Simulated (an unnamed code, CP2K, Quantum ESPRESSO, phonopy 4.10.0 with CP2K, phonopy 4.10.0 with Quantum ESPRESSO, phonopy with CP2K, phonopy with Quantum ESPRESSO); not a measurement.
## SiTe2 (P-3m1): converging finite-displacement phonons

Aim: how the phonons of SiTe2 (P-3m1) from displaced cells move with one setting.

Method: DFT LDA, plane waves, GBRV ultrasoft pseudopotentials (first level), in Quantum ESPRESSO 7.5.

## Step 1: The structure

The cell holds 3 atoms: 1 Si and 2 Te. Its edges and angles: a = 3.680 Å, b = 3.680 Å, c = 20.000 Å, α = 90.0°, β = 90.0°, γ = 120.0°. Vacuum lies along c.

## Step 2: A first look

A cheap run with smearing and empty bands tells whether the crystal has a gap, which sets the smearing width and the k meshes later on.

This step: DFT LDA, scalar-relativistic, plane waves, PAW; PAW set soft_1 (unnamed code).

File input.yaml:

```yaml
crystal:
  lattice:
    - [3.68, 0.0, 0.0]
    - [-1.84, 3.18697, 0.0]
    - [0.0, 0.0, 20.0]
  atoms:
    - { symbol: Si, position: [0.0, 0.0, 0.5] }
    - { symbol: Te, position: [0.333333, 0.666667, 0.5828] }
    - { symbol: Te, position: [0.666667, 0.333333, 0.4172] }
kpoints:
  mp_grid: { grid: [6, 6, 1] }
hamiltonian:
  xc: lda
  pseudopotentials: { kind: paw, paw: { folder: soft_1 }, xc_functional: pbe }
scf:
  occupations: { method: gaussian, width: 0.1 }
output:
  forces: true
  stress: true
  eigenvalues: true
```

Command:

```console
$ dft run input.yaml --threads 4 --pin off --max-ram 9216MiB --backend cpu --events-out ev --progress --plain --runs-dir out
```

Numbers of over 12 decimals in the logs are rounded to 6 here.

Log:

```text
Warning: the atoms were moved onto the symmetric positions of the space group found under crystal.symmetry.tolerance 1.0e-5 (fractional; no operation is sought that the atoms, as they stand in a round, miss by more than twice it, and no atom is moved by as much as it), and the run uses the moved positions. Before a round's move an operation carried an atom to 3.68e-6 Å from where it should land, the largest such dist [...]
Engine: dft, aarch64-unknown-linux-gnu
Pseudopotentials: kind: paw
Pseudopotential: Si, paw, valence charge 4, recommended cutoff 420 eV (normal), soft_1/Si.paw
Pseudopotential: Te, paw, valence charge 16, recommended cutoff 420 eV (normal), soft_1/Te.paw
Functional definition: SPW92
  exchange = slater_x
  correlation = pw_c
Crystal: 3 atoms, lattice volume = 234.561 Å³
Basis set: ecut = 420 eV, 4603 PW (Γ)
[...]
E_core_change = 1.441615  (= ΣΔE_core)
  E_smearing   = -0.007729  (= −TS)
  E_closure    = 0.000000  (closes the sum)
  Σ components = -14262.972008   (vs F -14262.972008, Δ=0.00e0)
--- Forces (eV/Å), atoms counted from 1 ---
  atom   1  Si    -0.00000000    -0.00000000     0.00000000
  atom   2  Te    -0.00000000    -0.00000000    -0.25965274
  atom   3  Te     0.00000000     0.00000000     0.25965274
  max |Σ_I F_I| component: 2.31e-18 eV/Å
--- Stress (GPa, compression-positive) ---
        0.121353      -0.000000      -0.000000
       -0.000000       0.121353       0.000000
       -0.000000       0.000000      -0.586799
  P = ⅓ Tr σ = -0.1147 GPa (-1.147 kbar)
--- Band table (eV; the first three rows and the last of 7) ---
  k-point 0: bands = [... 14 lower, -0.4757, -0.4757, 0.0747, 0.0747, 1.4331, 3.2605, 3.2709, 3.2709]
  k-point 1: bands = [... 14 lower, -2.3339, -1.5772, -1.4834, 0.1615, 1.6165, 3.0417, 3.7563, 4.2002]
  k-point 2: bands = [... 14 lower, -3.5955, -2.4566, -1.7314, -0.4181, -0.0937, 3.1825, 3.3547, 4.2808]
  k-point 6: bands = [... 14 lower, -4.8637, -4.7786, -1.8538, -1.8538, 0.1649, 3.6703, 3.6703, 4.2131]
[key lines of the parts left out:]
SCF converged after 7 iterations
Free energy (F): -14262.972008 eV
Fermi energy:    -0.032247 eV
```

Run time: 1.9 s. Hardware: 4 threads of Arm Neoverse V1, shared host; peak memory 0.49 GiB.

Numbers from this step:

```
gap on the k-mesh : 0 eV
area per atom     : 3.909 Å²
```

No gap opens on this mesh, so smearing is kept.

## Step 3: Relaxing the cell, Quantum ESPRESSO LDA

A level has its own equilibrium cell, which is sought here; levels that aren't relaxed below take the first one's cell. Plane waves with GBRV ultrasoft potentials: the basis doesn't move with the atoms and converges with the cutoff.

This step: DFT LDA, plane waves, GBRV ultrasoft pseudopotentials (Quantum ESPRESSO 7.5).

File relax.py:

```python
import os
import numpy as np
from ase.io import read, write
from ase.calculators.espresso import Espresso, EspressoProfile
from ase.constraints import FixSymmetry
from ase.optimize import BFGS
from ase.filters import FrechetCellFilter

def calculator(label):
    return Espresso(profile=EspressoProfile(command='mpirun -n 4 pw.x -nk 4', pseudo_dir=os.path.abspath('pseudo')), directory=label,
                    pseudopotentials={'Si': 'Si.upf', 'Te': 'Te.upf'}, kpts=(15, 15, 1),
                    input_data=dict(ecutwfc=54.0, ecutrho=324.0, occupations='smearing', smearing='fd', degauss=0.00735, conv_thr=1e-10,
                                    mixing_beta=0.7, electron_maxstep=200, tprnfor=True, tstress=True, disk_io='none'))

atoms = read('POSCAR')
atoms.set_constraint(FixSymmetry(atoms, symprec=1e-3))
atoms.calc = calculator('relax')
opt = BFGS(FrechetCellFilter(atoms, mask=[1, 1, 0, 0, 0, 1]), trajectory='relax.traj')
if not opt.run(fmax=0.002, steps=80):
    raise RuntimeError('relaxation not converged')
print('cell', atoms.cell.cellpar().round(4), 'volume per atom', round(atoms.get_volume() / len(atoms), 4))
```

File POSCAR:

```
Si Te
 1.0000000000000000
     3.6800000000000002    0.0000000000000000    0.0000000000000000
    -1.8400000000000001    3.1869700000000001    0.0000000000000000
     0.0000000000000000    0.0000000000000000   20.0000000000000000
 Si  Te 
   1   2
Direct
  0.0000000000000000  0.0000000000000000  0.5000000000000000
  0.3333329999999999  0.6666669999999999  0.5828000000000000
  0.6666670000000000  0.3333330000000000  0.4172000000000001
```

Command:

```console
$ python relax.py
```

Log:

```text
[clock times left out]
Step          Energy          fmax
BFGS:    0     -853.001510        0.315189
BFGS:    1     -853.005128        0.281549
BFGS:    2     -853.020850        0.059718
BFGS:    3     -853.021061        0.053024
BFGS:    4     -853.021281        0.033673
BFGS:    5     -853.021390        0.008433
BFGS:    6     -853.021414        0.002543
BFGS:    7     -853.021414        0.000323
cell [  3.7207   3.7207  20.      90.      90.     120.    ] volume per atom 79.928
```

Relaxation path:

```tsv
step	energy less that of the first step (eV)	largest force (eV/Å)	volume (Å³)
1	0.0000	0.3152	234.56
2	-0.0036	0.2815	234.97
3	-0.0193	0.0597	239.05
4	-0.0196	0.0312	238.97
5	-0.0198	0.0060	239.18
6	-0.0199	0.0057	239.59
7	-0.0199	0.0025	239.76
8	-0.0199	0.0003	239.78
```

```tsv
cell as run	before	after	change
a (Å)	3.680	3.721	+1.1 %
b (Å)	3.680	3.721	+1.1 %
```

The atoms that moved most (Å, along periodic axes as changes of fractional coordinates times the final cell, across vacuum about the mean position):

```tsv
atom	dx	dy	dz	length
Te3	0.000	0.000	0.043	0.043
Te2	0.000	0.000	-0.043	0.043
```

The relaxed structure:

```cif
data_structure
_symmetry_space_group_name_H-M 'P 1'
_symmetry_Int_Tables_number 1
_cell_length_a 3.7207
_cell_length_b 3.7207
_cell_length_c 20.0000
_cell_angle_alpha 90.000
_cell_angle_beta 90.000
_cell_angle_gamma 120.000
_cell_volume 239.78
loop_
_atom_site_label
_atom_site_type_symbol
_atom_site_fract_x
_atom_site_fract_y
_atom_site_fract_z
_atom_site_occupancy
Si1 Si 0.00000 0.00000 0.50000 1
Te2 Te 0.33333 0.66667 0.58067 1
Te3 Te 0.66667 0.33333 0.41933 1
```

Numbers from this step:

| Item | Value |
| --- | --- |
| area per atom | 3.996 Å² |

The cutoff is raised for this step, since the stress converges more slowly than the forces and a low one would shrink the cell.

## Step 4: Forces on displaced atoms, Quantum ESPRESSO LDA (own cell)

At the zone centre all cells move alike, so single atoms of the unit cell are moved, by 0.02 Å along the few directions that symmetry leaves unlike. A plane-wave run of another program serves as the yardstick of the series.

File forces.py:

```python
import os
import numpy as np
from ase.io import read, write
from ase.calculators.espresso import Espresso, EspressoProfile
from glob import glob

def calculator(label):
    return Espresso(profile=EspressoProfile(command='mpirun -n 4 pw.x -nk 4', pseudo_dir=os.path.abspath('pseudo')), directory=label,
                    pseudopotentials={'Si': 'Si.upf', 'Te': 'Te.upf'}, kpts=(15, 15, 1),
                    input_data=dict(ecutwfc=40.0, ecutrho=240.0, occupations='smearing', smearing='fd', degauss=0.00735, conv_thr=1e-10,
                                    mixing_beta=0.7, electron_maxstep=200, tprnfor=True, tstress=False, disk_io='none'))

forces = []
for name in sorted(glob('POSCAR-*')):
    atoms = read(name, format='vasp')
    atoms.calc = calculator(name.replace('POSCAR', 'disp'))
    forces.append(atoms.get_forces())
    print(name, 'energy', round(atoms.get_potential_energy(), 6), 'eV  largest force', round(float(abs(forces[-1]).max()), 5), 'eV/A', flush=True)
np.save('forces.npy', np.array(forces))
```

File POSCAR:

```
Si Te
 1.0000000000000000
     3.7207442010486935    0.0000000000000000    0.0000000000000000
    -1.8603721005243468    3.2222589990918045    0.0000000000000000
     0.0000000000000000    0.0000000000000000   20.0000000000000000
 Si  Te 
   1   2
Direct
  0.0000000000000000  0.0000000000000000  0.5000000000000000
  0.3333333333333333  0.6666666666666666  0.5806704000000000
  0.6666666666666665  0.3333333333333333  0.4193296000000000
```

File displace.py:

```python
import phonopy
from phonopy.interface.calculator import read_crystal_structure, write_supercells_with_displacements

cell, info = read_crystal_structure('POSCAR', interface_mode='vasp')
ph = phonopy.Phonopy(cell, supercell_matrix=[1, 1, 1], primitive_matrix='P')
ph.generate_displacements(distance=0.02, is_diagonal=False)
write_supercells_with_displacements('vasp', ph.supercell, ph.supercells_with_displacements)
ph.save('phonopy_disp.yaml')
print(len(ph.supercells_with_displacements), 'displaced supercells of', len(ph.supercell), 'atoms')
```

Command:

```console
$ python displace.py
$ python forces.py
```

Log:

```text
POSCAR-001 energy -853.019958 eV  largest force 0.08431 eV/A
POSCAR-002 energy -853.019054 eV  largest force 0.17458 eV/A
POSCAR-003 energy -853.020196 eV  largest force 0.05461 eV/A
POSCAR-004 energy -853.019309 eV  largest force 0.14241 eV/A
POSCAR-005 energy -853.019234 eV  largest force 0.15054 eV/A
```

The largest force components lie between 0.055 and 0.17 eV/Å. The forces are taken at 40 Ry, well under the cutoff of the relaxation, so they carry a larger basis error.

## Step 5: From forces to phonons, Quantum ESPRESSO LDA (own cell)

Forces over shifts give the constants, symmetry fills in the rest, and the drift of the forces is removed so that the acoustic modes vanish at Γ.

File phonons.py:

```python
import numpy as np
import phonopy

ph = phonopy.load('phonopy_disp.yaml', produce_fc=False, is_nac=False)
f = np.load('forces.npy')
ph.forces = f - f.mean(axis=1, keepdims=True)
ph.produce_force_constants()
ph.symmetrize_force_constants()
ph.run_qpoints([[0, 0, 0]])
print('THz', np.round(ph.qpoints.frequencies[0], 3))
ph.set_irreps([0, 0, 0], degeneracy_tolerance=0.05)
ph.show_irreps()
```

Command:

```console
$ python phonons.py
```

Log:

```text
THz [-0.    -0.     0.     2.536  2.536  4.44   6.379  6.379  9.179]

-------------------------------
  Irreducible representations
-------------------------------
q-point: [0. 0. 0.]
Point group: -3m
Point group at q-point: -3m

Original rotation matrices:

     1         2         3         4         5         6
 --------  --------  --------  --------  --------  --------
  1  0  0  -1  0  0   0 -1  0   0  1  0  -1  1  0   1 -1  0
  0  1  0   0 -1  0   1 -1  0  -1  1  0  -1  0  0   1  0  0
  0  0  1   0  0 -1   0  0  1   0  0 -1   0  0  1   0  0 -1

     7         8         9        10        11        12
 --------  --------  --------  --------  --------  --------
  0  1  0   0 -1  0   1 -1  0  -1  1  0  -1  0  0   1  0  0
  1  0  0  -1  0  0   0 -1  0   0  1  0  -1  1  0   1 -1  0
  0  0 -1   0  0  1   0  0 -1   0  0  1   0  0 -1   0  0  1

Transformation matrix:

 1.000  0.000  0.000
 0.000  1.000  0.000
 0.000  0.000  1.000

Rotation matrices after transformation matrix:

     E         i        C3        S6        C3        S6
 --------  --------  --------  --------  --------  --------
  1  0  0  -1  0  0   0 -1  0   0  1  0  -1  1  0   1 -1  0
  0  1  0   0 -1  0   1 -1  0  -1  1  0  -1  0  0   1  0  0
  0  0  1   0  0 -1   0  0  1   0  0 -1   0  0  1   0  0 -1

    C2'       sgd       C2'       sgd       C2'       sgd
 --------  --------  --------  --------  --------  --------
  0  1  0   0 -1  0   1 -1  0  -1  1  0  -1  0  0   1  0  0
  1  0  0  -1  0  0   0 -1  0   0  1  0  -1  1  0   1 -1  0
  0  0 -1   0  0  1   0  0 -1   0  0  1   0  0 -1   0  0  1

Character table:

  1 (  -0.000): Not found. Try adjusting tolerance value in IRREPS.
    ( 3,   0.0) ( 3, 180.0) ( 0,   0.0) ( 0,   0.0) ( 0,   0.0) ( 0,   0.0)
    ( 1, 180.0) ( 1,   0.0) ( 1, 180.0) ( 1,   0.0) ( 1, 180.0) ( 1,   0.0)

  4 (   2.536): Eg
    ( 2,   0.0) ( 2,   0.0) ( 1, 180.0) ( 1, 180.0) ( 1, 180.0) ( 1, 180.0)
    ( 0,   0.0) ( 0,   0.0) ( 0,   0.0) ( 0,   0.0) ( 0,   0.0) ( 0,   0.0)

  6 (   4.440): A1g
    ( 1,   0.0) ( 1,   0.0) ( 1,   0.0) ( 1,   0.0) ( 1,   0.0) ( 1,   0.0)
    ( 1,   0.0) ( 1,   0.0) ( 1,   0.0) ( 1,   0.0) ( 1,   0.0) ( 1,   0.0)

  7 (   6.379): Eu
    ( 2,   0.0) ( 2, 180.0) ( 1, 180.0) ( 1,   0.0) ( 1, 180.0) ( 1,   0.0)
    ( 0,   0.0) ( 0,   0.0) ( 0,   0.0) ( 0,   0.0) ( 0,   0.0) ( 0,   0.0)

  9 (   9.179): A2u
    ( 1,   0.0) ( 1, 180.0) ( 1,   0.0) ( 1, 180.0) ( 1,   0.0) ( 1, 180.0)
    ( 1, 180.0) ( 1,   0.0) ( 1, 180.0) ( 1,   0.0) ( 1, 180.0) ( 1,   0.0)
```

Worked out from the results:

- highest optical zone-centre mode (no LO-TO term): 306.2 cm⁻¹
- lowest optical zone-centre mode: 84.59 cm⁻¹

No LO-TO term; unit eigenvectors of the mass-weighted matrix. Modes at Γ, with each element's share of the kinetic energy:

```tsv
mode	frequency (cm⁻¹)	Si %	Te %
1	0.0	10	90
2	0.0	10	90
3	0.0	10	90
4	84.6	0	100
5	84.6	0	100
6	148.1	0	100
7	212.8	90	10
8	212.8	90	10
9	306.2	90	10
```

Displacements in mode 5 (84.6 cm⁻¹), the largest set to 1:
```
Si1  0.00  0.00  0.00
Te2 -0.45  1.00  0.00
Te3  0.45 -1.00  0.00
```

Displacements in mode 6 (148.1 cm⁻¹), the largest set to 1:
```
Si1  0.00  0.00  0.00
Te2  0.00  0.00  1.00
Te3  0.00  0.00 -1.00
```

The lowest optical mode at Γ lies at 85 cm⁻¹.

## Step 6: Forces on displaced atoms, k mesh 20×20×1

Forces are sums over the zone, so the k mesh is scanned at a fixed cell. Gaussian orbitals (DZVP-MOLOPT-SR-GTH) carry the states and a plane-wave grid the density; both limit the forces.

This step: DFT LDA, Gaussian and plane waves, DZVP-MOLOPT-SR-GTH basis, GTH pseudopotentials (CP2K 2026.2).

File forces.py:

```python
import os
import numpy as np
from ase.io import read, write
from ase.units import Rydberg
from ase.calculators.cp2k import CP2K
from glob import glob

INP = '''&FORCE_EVAL
 &DFT
  &XC
   &XC_FUNCTIONAL PADE
   &END
  &END
  &MGRID
   REL_CUTOFF 60
  &END
  &QS
   EPS_DEFAULT 1E-12
  &END
  &KPOINTS
   SCHEME MONKHORST-PACK 20 20 1
   GAMMA_CENTERED T
  &END
  &SCF
   EPS_SCF 2E-8
   SCF_GUESS ATOMIC
   ADDED_MOS 8
   &DIAGONALIZATION
   &END
   &MIXING
    METHOD BROYDEN_MIXING
    ALPHA 0.2
    NBUFFER 10
   &END
   &SMEAR
    METHOD FERMI_DIRAC
    ELECTRONIC_TEMPERATURE 1160
   &END
  &END
 &END
&END'''

def calculator(label):
    return CP2K(command='mpirun -n 4 cp2k.psmp -s', label=label, xc=None, basis_set='DZVP-MOLOPT-SR-GTH', basis_set_file='BASIS_MOLOPT',
                potential_file='GTH_POTENTIALS', pseudo_potential='GTH-PADE', cutoff=800 * Rydberg, max_scf=200,
                stress_tensor=False, print_level='MEDIUM', inp=INP)

forces = []
for name in sorted(glob('POSCAR-*')):
    atoms = read(name, format='vasp')
    atoms.calc = calculator(name.replace('POSCAR', 'disp'))
    forces.append(atoms.get_forces())
    print(name, 'energy', round(atoms.get_potential_energy(), 6), 'eV  largest force', round(float(abs(forces[-1]).max()), 5), 'eV/A', flush=True)
    atoms.calc.close()
np.save('forces.npy', np.array(forces))
```

POSCAR is that of step 4.

displace.py is that of step 4.

Command:

```console
$ python displace.py
$ python forces.py
```

Log:

```text
POSCAR-001 energy -555.531674 eV  largest force 0.08381 eV/A
POSCAR-002 energy -555.530731 eV  largest force 0.17823 eV/A
POSCAR-003 energy -555.53196 eV  largest force 0.05517 eV/A
POSCAR-004 energy -555.531579 eV  largest force 0.11838 eV/A
POSCAR-005 energy -555.530459 eV  largest force 0.18009 eV/A
```

The largest force components lie between 0.055 and 0.18 eV/Å.

## Step 7: Force constants by phonopy, k mesh 20×20×1

phonons.py is that of step 5.

Command:

```console
$ python phonons.py
```

Log:

```text
THz [-0.    -0.     0.     2.561  2.561  4.479  6.361  6.361  9.276]

-------------------------------
  Irreducible representations
-------------------------------
q-point: [0. 0. 0.]
Point group: -3m
Point group at q-point: -3m

Original rotation matrices:

     1         2         3         4         5         6
 --------  --------  --------  --------  --------  --------
  1  0  0  -1  0  0   0 -1  0   0  1  0  -1  1  0   1 -1  0
  0  1  0   0 -1  0   1 -1  0  -1  1  0  -1  0  0   1  0  0
  0  0  1   0  0 -1   0  0  1   0  0 -1   0  0  1   0  0 -1

     7         8         9        10        11        12
 --------  --------  --------  --------  --------  --------
[...]
Transformation matrix:

 1.000  0.000  0.000
 0.000  1.000  0.000
 0.000  0.000  1.000

Rotation matrices after transformation matrix:

     E         i        C3        S6        C3        S6
 --------  --------  --------  --------  --------  --------
[...]
C2'       sgd       C2'       sgd       C2'       sgd
 --------  --------  --------  --------  --------  --------
[...]
1  0  0  -1  0  0   0 -1  0   0  1  0  -1  1  0   1 -1  0
  0  0 -1   0  0  1   0  0 -1   0  0  1   0  0 -1   0  0  1

Character table:

  1 (  -0.000): Not found. Try adjusting tolerance value in IRREPS.
    ( 3,   0.0) ( 3, 180.0) ( 0,   0.0) ( 0,   0.0) ( 0,   0.0) ( 0,   0.0)
    ( 1, 180.0) ( 1,   0.0) ( 1, 180.0) ( 1,   0.0) ( 1, 180.0) ( 1,   0.0)

  4 (   2.561): Eg
    ( 2,   0.0) ( 2,   0.0) ( 1, 180.0) ( 1, 180.0) ( 1, 180.0) ( 1, 180.0)
[...]
6 (   4.479): A1g
[...]
7 (   6.361): Eu
[...]
9 (   9.276): A2u
    ( 1,   0.0) ( 1, 180.0) ( 1,   0.0) ( 1, 180.0) ( 1,   0.0) ( 1, 180.0)
    ( 1, 180.0) ( 1,   0.0) ( 1, 180.0) ( 1,   0.0) ( 1, 180.0) ( 1,   0.0)
```

The highest optical mode goes from 306 cm⁻¹ in the first run to 309 cm⁻¹ in the same cell.

## Step 8: The two compared: Quantum ESPRESSO LDA GBRV ultrasoft 40 (own cell) and CP2K LDA DZVP-MOLOPT-SR-GTH 800, k 20x20x1

Modes are matched by rank at each shared wavevector, so modes of unlike symmetry can be paired where their order differs.

Worked out from the results:

- root-mean-square difference: 1.54 cm⁻¹
- largest difference: 3.22 cm⁻¹

Mode numbers are those of the first run; the acoustic modes at Γ are left out. Frequencies side by side, by row:

```tsv
q (reciprocal lattice)	mode	Quantum ESPRESSO LDA GBRV ultrasoft 40 (own cell) (cm⁻¹)	CP2K LDA DZVP-MOLOPT-SR-GTH 800, k 20x20x1 (cm⁻¹)
0 0 0	4	84.59	85.43
0 0 0	5	84.59	85.43
0 0 0	6	148.1	149.4
0 0 0	7	212.8	212.2
0 0 0	8	212.8	212.2
0 0 0	9	306.2	309.4
```

The largest difference on the solved modes is 3.2 cm⁻¹, 1.1 % of the first level's highest frequency, between 306 and 309 cm⁻¹ as paired by rank.

## Step 9: Forces on displaced atoms, k mesh 5×5×1

forces.py, as its differences from that of step 6:

```diff
@@ -20,3 +20,3 @@
   &KPOINTS
-   SCHEME MONKHORST-PACK 20 20 1
+   SCHEME MONKHORST-PACK 5 5 1
    GAMMA_CENTERED T
```

POSCAR is that of step 6.

displace.py is that of step 6.

Command:

```console
$ python displace.py
$ python forces.py
```

Log:

```text
POSCAR-001 energy -555.552146 eV  largest force 0.13826 eV/A
POSCAR-002 energy -555.55159 eV  largest force 0.19976 eV/A
POSCAR-003 energy -555.552154 eV  largest force 0.13879 eV/A
POSCAR-004 energy -555.554235 eV  largest force 0.066 eV/A
POSCAR-005 energy -555.548745 eV  largest force 0.26978 eV/A
```

The largest force components lie between 0.066 and 0.27 eV/Å.

(Continued in part 2 of 2.)

[Host names and launcher messages were left out of these logs when they were recorded.]

[Logs are printed without paths, hosts, clocks, repeated set-up lines and the standing remarks that a program may print on its own settings, such as how far it seeks lower states.]

[Hosts, paths, dates, database ids (printed as entryN), source tags and the programs' standing remarks are cut or masked in the printed files.]
